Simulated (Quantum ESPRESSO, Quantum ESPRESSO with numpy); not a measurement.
**What limits the mobility in PbF2 (invented, CdI2 type)**

Wanted: Fröhlich constants, polaron energies and a first estimate of mobilities in PbF2 (invented, CdI2 type). The cell was relaxed beforehand at this level; its volume lies 9.2 % over that of the starting entry.

Method: DFT PBE, scalar-relativistic, plane waves, SSSP efficiency pseudopotentials, in Quantum ESPRESSO 7.5.

Report form: the programs' logs are mostly left out.

### 1. The structure

The structure is trigonal, space group P-3m1 (No. 164). Conventional cell: a = 3.983 Å, b = 3.983 Å, c = 5.080 Å, α = 90.00°, β = 90.00°, γ = 120.00°. Nearest to Pb lie 6 F at 2.51 Å. Nearest to F lie 3 Pb at 2.51 Å. Farther neighbours and most contacts between anions are not listed.

### 2. Ground state

The self-consistent density of the unstrained cell, on which its band runs build.

scf.in reads:

```
&CONTROL
  calculation = 'scf'
  prefix      = 'x'
  outdir      = './tmp'
  pseudo_dir  = './pseudo'
  tprnfor     = .true.
  tstress     = .true.
/
&SYSTEM
  ibrav       = 0
  nat         = 3
  ntyp        = 2
  ecutwfc     = 60.0
  ecutrho     = 480.0
  occupations = 'fixed'
  nbnd        = 16
/
&ELECTRONS
  conv_thr         = 1.0d-12
  mixing_beta      = 0.7
  electron_maxstep = 100
/
ATOMIC_SPECIES
 Pb    207.2000  Pb.upf
 F      18.9984  F.upf
CELL_PARAMETERS angstrom
     3.982809094    0.000000000    0.000000000
    -1.991404547    3.449213853    0.000000000
     0.000000000    0.000000000    5.080068683
ATOMIC_POSITIONS crystal
 Pb     0.000000000   0.000000000   0.000000000
 F      0.333333333   0.666666667   0.197558868
 F      0.666666667   0.333333333   0.802441132
K_POINTS automatic
 6 6 4 0 0 0
```

On the command line:

```bash
OMP_NUM_THREADS=1 mpirun -n 4 pw.x -nk 4 -in scf.in > scf.out
```

Wall time 18 s (4 MPI ranks of Arm Neoverse V1, shared host); peak memory 0.17 GiB.

A gap read on the k-mesh alone can miss the band edges.

Numbers from this step:

| Item | Value |
| --- | --- |
| free energy | -13169.8695 eV |
| energy per atom | -4389.9565 eV |
| volume per atom | 23.26 Å³ |
| pressure | -1.00e-3 GPa |
| gap on the ground-state mesh | 3.044 eV |

At this level the gap is 3.04 eV on the k-mesh of the self-consistent run, which can miss the band edges.

### 3. Effective masses

Central differences along 13 directions give the curvature at each extremum. Two step lengths are used, which the caption names.

bands.in reads:

```
&CONTROL
  verbosity = 'high'
  calculation = 'bands'
  prefix      = 'x'
  outdir      = './tmp'
  pseudo_dir  = './pseudo'
/
&SYSTEM
  nbnd = 23
  ibrav       = 0
  nat         = 3
  ntyp        = 2
  ecutwfc     = 60.0
  ecutrho     = 480.0
  occupations = 'fixed'
/
&ELECTRONS
  diago_full_acc = .true.
  diago_thr_init = 1.0d-9
  conv_thr         = 1.0d-12
  mixing_beta      = 0.7
  electron_maxstep = 100
/
ATOMIC_SPECIES
 Pb    207.2000  Pb.upf
 F      18.9984  F.upf
CELL_PARAMETERS angstrom
     3.982809094    0.000000000    0.000000000
    -1.991404547    3.449213853    0.000000000
     0.000000000    0.000000000    5.080068683
ATOMIC_POSITIONS crystal
 Pb     0.000000000   0.000000000   0.000000000
 F      0.333333333   0.666666667   0.197558868
 F      0.666666667   0.333333333   0.802441132
K_POINTS crystal
 106
   0.000000000  0.000000000 -0.500000000 1
   0.025355350 -0.012677675 -0.500000000 1
   0.000000000  0.021958377 -0.500000000 1
   0.000000000  0.000000000 -0.467659278 1
   0.017928940  0.006562448 -0.500000000 1
   0.017928940 -0.024491388 -0.500000000 1
   0.017928940 -0.008964470 -0.477131656 1
   0.017928940 -0.008964470 -0.522868344 1
      [... 98 more points cut here ...]
```

On the command line:

```bash
OMP_NUM_THREADS=1 mpirun -n 4 pw.x -nk 4 -in bands.in > bands.out
```

Run time: 50 s. Hardware: 4 MPI ranks; peak memory 0.13 GiB.

This step gave:

```yaml
gap: 3.044 eV
least_direct_gap_at_the_extrema: 4.189 eV
```

Principal masses from central differences at 0.008 and 0.03 1/Å; none where several bands meet, where no mass tensor could be fitted or where the gap at the point is too small for a parabola; 0.04 and 0.08 1/Å away from Γ, extrapolated to zero step, since the plane-wave count jumps with k. Band extrema:

```tsv
band	point	k1	k2	k3	valleys in the zone	degeneracy	E - E_VBM (eV)	direct gap there (eV)	m1 (m_e)	m2 (m_e)	m3 (m_e)	DOS mass of one valley (m_e)	conductivity mass (m_e)	non-parabolicity (1/eV)
conduction	A	0	0	0.5	1	1	3.044	4.189	0.693	0.902	0.902	0.826	0.819	-
valence	H	0.3333	0.3333	0.5	2	1	0	4.964	1.81	1.81	25.7	4.38	2.62	-
```

The refined gap is 3.044 eV, within a few meV of the value on the ground-state mesh. Spin–orbit coupling is left out, and with these heavy atoms it can move the edges and change the masses.

### 4. Deformation potentials

Levels of different cells share no zero. Differences between bands need none; single edges are taken against the potential at the nuclei and a deep semicore band.

This step: DFT PBE, scalar-relativistic, plane waves, SSSP efficiency pseudopotentials (Quantum ESPRESSO with numpy post-processing).

This step gave:

```
modulus for uniform scaling (Voigt)     : 20.4 GPa
conduction volume potential             : -2.399 eV, from the deepest semicore band
valence volume potential                : -3.017 eV, from the deepest semicore band
longitudinal constants                  : 68.1, 68.1, 1.8 GPa, along x, y and z of the run's Cartesian frame, ions relaxed
effective acoustic potentials           : 3.14, 3.18 eV, electrons and holes, as the scattering model takes them: the volume part, with a shear part where a uniaxial potential or b and d were obtained; below cubic symmetry the r.m.s. over the strain directions that were run, each counted once
bulk modulus                            : 1.7 GPa
volume deformation potential of the gap : 0.618 eV, dE_gap/dlnV
```

Central differences at +-0.01; hydro per unit volume strain; mean over a degenerate set; potential at the nuclei: smooth potential under a Gaussian of 0.2 Å, mean over atoms; neither reference gives absolute potentials. Deformation, by row:

```tsv
strain	band	point	kx (Å⁻¹)	ky (Å⁻¹)	kz (Å⁻¹)	dE/d(strain), from the electrostatic potential at the nuclei (eV)	the same from the deepest semicore band (eV)	lowest branch less the mean (eV)	highest branch less the mean (eV)
hydro	conduction	A	0	0	-0.618	-1.141	-2.399	-	-
hydro	valence	H	0.526	-0.911	-0.618	-1.759	-3.017	-	-
xx	conduction	A	0	0	-0.618	-2.353	-4.255	-	-
xx	valence	H	0.526	-0.911	-0.618	-2.592	-4.493	-	-
zz	conduction	A	0	0	-0.618	1.288	1.292	-	-
zz	valence	H	0.526	-0.911	-0.618	-0.115	-0.111	-	-
```

One per cent more volume, by uniform scaling, moves the gap of 3.04 eV by +6 meV.

### 5. Linear response at Γ

Polar scattering is set by the two dielectric constants and the longitudinal optical modes, which linear response at the zone centre gives.

This step: DFT PBE, scalar-relativistic, plane waves, SSSP efficiency pseudopotentials (Quantum ESPRESSO 7.5).

ph.in reads:

```
phonons
&INPUTPH
  prefix = 'x'
  outdir = './tmp'
  fildyn = 'g.dyn'
  tr2_ph = 1.0d-16
  epsil  = .true.
/
0.000000000 0.000000000 0.000000000
```

scf.in is that of step 2.

On the command line:

```bash
OMP_NUM_THREADS=1 mpirun -n 4 ph.x -nk 4 -in ph.in > ph.out
```

It took 5.4 min on 4 MPI ranks; peak memory 0.21 GiB; 21 min of CPU time.

ε∞:

```
3.00 0.00 0.00
0.00 3.00 0.00
0.00 0.00 2.02
```

Born charge (rows field, columns displacement), before the sum rule (e), principal values of the symmetric part by kind of site:

```tsv
atom	atoms with these values	low	middle	high	mean
Pb1	1	1.42	3.65	3.65	2.91
F2	2	-1.82	-1.82	-0.71	-1.45
```

In full for F2:

```
-1.82  0.00  0.00
 0.00 -1.82  0.00
 0.00  0.00 -0.71
```

Normalised displacements of the dynamical-matrix file; no sum rule. The modes at Γ (shares of kinetic energy by element, %):

```tsv
mode	frequency (cm⁻¹)	symmetry	Pb %	F %
1	-0.1	A_2u L_2' I	85	15
2	1.2	E_u L_3' I	85	15
3	1.2	E_u L_3' I	85	15
4	91.9	E_u L_3' I	15	85
5	91.9	E_u L_3' I	15	85
6	171.9	A_2u L_2' I	15	85
7	226.0	A_1g L_1 R	0	100
8	233.9	E_g L_3 R	0	100
9	233.9	E_g L_3 R	0	100
```

Displacements in mode 5 (91.9 cm⁻¹), the largest set to 1:
```
Pb1  0.00 -0.18  0.00
F2   0.00  1.00  0.00
F3   0.00  1.00  0.00
```

Displacements in mode 9 (233.9 cm⁻¹), the largest set to 1:
```
Pb1  0.00  0.00  0.00
F2   0.00 -1.00  0.00
F3   0.00  1.00  0.00
```

The principal values of the ε∞ are 2.02, 3.00 and 3.00. Mean Born charge (rows field, columns displacement), before the sum rule: Pb1 2.91, F2 -1.45 e.

### 6. dynmat.x

The dynamical matrix is diagonalised with the sum rule, and the modes' dipoles give the ionic part of the static constant.

dynmat.in reads:

```
&INPUT
  fildyn = 'g.dyn'
  asr    = 'simple'
  fileig = 'dynmat.eig'
  lperm  = .true.
/
```

On the command line:

```bash
dynmat.x -in dynmat.in > dynmat.out
```

Wall time 0.45 s (1 thread); peak memory 0.16 GiB.

Unit eigenvectors of the mass-weighted matrix after the sum rule; no LO-TO term. Modes at Γ, with each element's share of the kinetic energy:

```tsv
mode	frequency (cm⁻¹)	symmetry	Pb %	F %
1	0.0	A_2u L_2' I	85	15
2	0.0	E_u L_3' I	84	16
3	0.0	E_u L_3' I	84	16
4	91.9	E_u L_3' I	15	85
5	91.9	E_u L_3' I	15	85
6	171.8	A_2u L_2' I	15	85
7	225.9	A_1g L_1 R	0	100
8	233.9	E_g L_3 R	0	100
9	233.9	E_g L_3 R	0	100
```

Each mode apart, no LO-TO term. Lines of the infrared spectrum (strongest = 100):

```tsv
position (cm⁻¹)	lines merged	label	IR intensity, relative
92	2	E_u L_3' I	100
172	1	A_2u L_2' I	7.6
226	1	A_1g L_1 R	0.0
234	2	E_g L_3 R	0.0
```

ε₀ (ions relaxed, fixed cell):

```
37.64  0.00  0.00
 0.00 37.64  0.00
 0.00  0.00  3.53
```

The highest mode in this list at Γ, 233.9 cm⁻¹, is mostly motion of F (100 % of the kinetic energy). The strongest infrared line lies at 92 cm⁻¹ (E_u L_3' I), followed by 172 (A_2u L_2' I).

### 7. Zone-centre modes with the field of longitudinal waves

dynmat.in reads:

```
&INPUT
  fildyn = 'g.dyn'
  asr    = 'simple'
  fileig = 'dynmat.eig'
  q(1)   = 1.0
  q(2)   = 0.0
  q(3)   = 0.0
/
```

On the command line:

```bash
dynmat.x -in dynmat.in > dynmat.out
```

The job ended after 0.45 s (1 thread; peak memory 0.16 GiB).

### 8. Zone-centre modes with the field of longitudinal waves

dynmat.in reads:

```
&INPUT
  fildyn = 'g.dyn'
  asr    = 'simple'
  fileig = 'dynmat.eig'
  q(1)   = 0.0
  q(2)   = 0.0
  q(3)   = 1.0
/
```

On the command line:

```bash
dynmat.x -in dynmat.in > dynmat.out
```

The job ended after 0.45 s (1 thread; peak memory 0.16 GiB).

### 9. Models fed with these numbers

The masses and dielectric data now enter closed formulas: Feynman's polaron for polar coupling.

This step: DFT PBE, scalar-relativistic, plane waves, SSSP efficiency pseudopotentials (Quantum ESPRESSO with numpy post-processing).

This step gave:

* electron hydrogenic level: 16.2 meV, effective-mass donor or acceptor, conductivity mass and static constant
* electron bohr radius: 17 Å

Isotropic Froehlich model, one effective LO mode; binding, v, w, mass and radius near 0 K, while the mobility takes v and w at 300 K. Polarons, by row:

```tsv
carrier	Froehlich alpha	alpha hw (meV)	Feynman binding energy (meV)	v	w	model mass v²/w² (band masses)	radius (Å)	Hellwarth mobility at 300 K (cm²/Vs)
electron	6.08	208	235	4.78	1.79	7.1	9.92	1.62
hole	14	479	816	26.1	1.09	578	1.71	0.0743
```

Polar modes alone. Electron mobility, Hellwarth polaron against temperature:

```tsv
temperature (K)	electron mobility, Hellwarth polaron (cm²/Vs)
100	13.3
150	4.24
200	2.46
300	1.62
400	1.42
500	1.36
700	1.31
```

Polar modes alone. Table of hole mobility, Hellwarth polaron by temperature:

```tsv
temperature (K)	hole mobility, Hellwarth polaron (cm²/Vs)
100	13.7
150	1.51
200	0.384
300	0.0743
400	0.034
500	0.0248
700	0.0235
```

Formulas: α = (e²/4πε₀ħ)(1/ε∞ − 1/ε₀)√(m/2ħω) with the density-of-states mass of one valley; Feynman's variational v and w at temperature (Ōsaka), with Hellwarth's mobility on the conductivity mass; acoustic rate ∝ D² kT g(E)/C; Brooks–Herring impurities; elastic rates added at each energy, and the polar term solved with its in-scattering on Rode's ladder of energies E ± ħω; hydrogenic level 13.6 eV · m/ε₀² on the conductivity mass.

The models took:

| Quantity | Value |
| --- | --- |
| masses from | DFT PBE, scalar-relativistic, plane waves, SSSP efficiency pseudopotentials  |
| coupling from | DFT PBE, scalar-relativistic, plane waves, SSSP efficiency pseudopotentials  |
| ε∞ | 2.676  |
| ε static | 26.27  |
| LO energy | 34.24 meV, effective (Hellwarth-Biaggio B) |
| longitudinal modulus | 46 GPa |
| potential reference | deepest semicore band  |
| electron DOS mass | 0.826 m_e, one valley and band |
| electron conductivity mass | 0.819 m_e |
| electron valleys or bands | 1  |
| hole DOS mass | 4.38 m_e, one valley and band |
| hole conductivity mass | 2.62 m_e |
| hole valleys or bands | 2  |

### 10. Summary of results

```
electron polaron          : α = 6.08, binding 235 meV, Hellwarth mobility (polar modes) 1.62 cm²/Vs at 300 K
hole polaron              : α = 14, binding 816 meV, Hellwarth mobility (polar modes) 0.0743 cm²/Vs at 300 K
electron hydrogenic level : 16.2 meV, effective-mass donor or acceptor, conductivity mass and static constant
electron bohr radius      : 17 Å
```

Both carriers couple strongly (α over 6): the continuum model fails near the lattice spacing, and a small polaron is likely. No relaxation-time mobility is given for the electron: its polar coupling is too strong for a scattering picture. No relaxation-time mobility is given for the hole: its polar coupling is too strong for a scattering picture. The continuum model cannot tell whether a carrier traps itself on a few atoms, as holes do in many halides and oxides. The polaron radius of the hole lies under the size of the cell, where the continuum picture fails. The masses differ strongly by direction, which one averaged mobility hides. These are closed-form models on parabolic, isotropic bands, good for trends. They leave out intervalley, optical deformation and piezoelectric scattering, so where polar coupling is weak the mobilities can be several times too high, for holes up to ten times. Semilocal functionals usually give gaps that are too small, and light masses that are too light along with them. Spin–orbit coupling is left out, which can shift and split bands of the heavier elements. The structure was built on a prototype and is not known to exist; its stability against other structures was not tested.

[Launcher and loader lines and one remark on files are left out of these logs.]

[Logs are printed without paths, hosts, clocks, repeated set-up lines and the standing remarks that a program may print on its own settings, such as how far it seeks lower states.]

[Hosts, paths, dates, database ids (printed as entryN), source tags and the programs' standing remarks are cut or masked in the printed files.]
